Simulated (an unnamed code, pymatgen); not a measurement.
**Powder pattern of Ti₂GaSe₄**

Space group C2/m (no. 12), a = 16.0873 Å, b = 3.5883 Å, c = 6.2147 Å, β = 112.52°.

```
site  atom       x    y       z
  4i    Se  0.8513  1/2  0.6849
  4i    Se  0.6454  1/2  0.8142
  2a    Ga       0    0       0
  4i    Ti  0.7529  1/2  0.2470
```

The structure is made up (other elements in a known structure type) and was relaxed with DFT (r2SCAN) in that symmetry; it need not be stable.

Give the powder pattern for Co Kα1 X-rays, λ = 1.78896 Å, 2θ from 10° to 45° (lines of intensity 2 or more; no thermal factor).

| 2θ (°) | d (Å) | I | hkl |
| --- | --- | --- | --- |
| 13.829 | 7.4301 | 58.4 | 200 |
| 17.928 | 5.7406 | 13.4 | 001 |
| 17.973 | 5.7263 | 11.4 | 2 0 -1 |
| 26.656 | 3.8802 | 6.1 | 201 |
| 26.749 | 3.8669 | 4.7 | 4 0 -1 |
| 27.864 | 3.7151 | 8.8 | 400 |
| 29.718 | 3.4881 | 8.0 | 110 |
| 35.855 | 2.9060 | 6.0 | 310 |
| 36.315 | 2.8703 | 25.1 | 002 |
| 36.337 | 2.8687 | 71.0 | 111 |
| 36.384 | 2.8651 | 51.5 | 3 1 -1 |
| 36.409 | 2.8631 | 35.1 | 4 0 -2 |
| 38.921 | 2.6849 | 2.1 | 401 |
| 42.343 | 2.4767 | 12.9 | 600 |
| 44.003 | 2.3876 | 51.2 | 202 |
| 44.042 | 2.3856 | 12.3 | 311 |
| 44.122 | 2.3815 | 100.0 | 5 1 -1 |
| 44.163 | 2.3794 | 6.5 | 6 0 -2 |

The strongest lines are 5 1 -1 at 44.12°, 111 at 36.34° and 200 at 13.83°. Calculated with pymatgen: kinematic powder X-ray diffraction, neutral independent atoms without anomalous dispersion, Lorentz-polarisation factor of an unpolarised beam without monochromator.

Intensity goes as |F|² × multiplicity × Lorentz-polarisation factor, with F = Σ f exp(−B s²) × Σ exp 2πi(hx + ky + lz) over the elements, s = sin θ/λ (f in electrons):

| hkl | s (Å⁻¹) | Se: f·T × phase sum | Ga: f·T × phase sum | Ti: f·T × phase sum | abs F | m | LP | I |
| --- | --- | --- | --- | --- | --- | --- | --- | --- |
| 5 1 -1 | 0.210 | 26.56 × (7.02) | 24.59 × (2.00) | 15.73 × (3.98) | 298.1 | 4 | 11.6 | 100.0 |
| 3 1 -1 | 0.175 | 28.07 × (-5.60) | 25.88 × (2.00) | 16.85 × (-3.99) | 172.7 | 4 | 17.8 | 51.5 |
| 4 0 -1 | 0.129 | 30.13 × (-0.30) | 27.57 × (2.00) | 18.36 × (0.36) | 52.7 | 2 | 34.5 | 4.7 |

For 5 1 -1, |F| is 92 % of what all atoms in phase would give; for 4 0 -1 it is 14 %.

What the underlying runs cost (Ti2GaSe4), all on 4 threads of Arm Neoverse V2, shared host:

| program | run | level | atoms | k-mesh | cutoff | wall time |
| --- | --- | --- | --- | --- | --- | --- |
| pymatgen | X-ray powder pattern | – | – | – | – | 1.3 s |
| unnamed code | cell relaxation | r2SCAN | 7 | 8×8×5 | 500 eV | 7.3 min |

[Logs are printed without paths, hosts, clocks, repeated set-up lines and the standing remarks that a program may print on its own settings, such as how far it seeks lower states.]

[A formula made up here can match a known compound.]
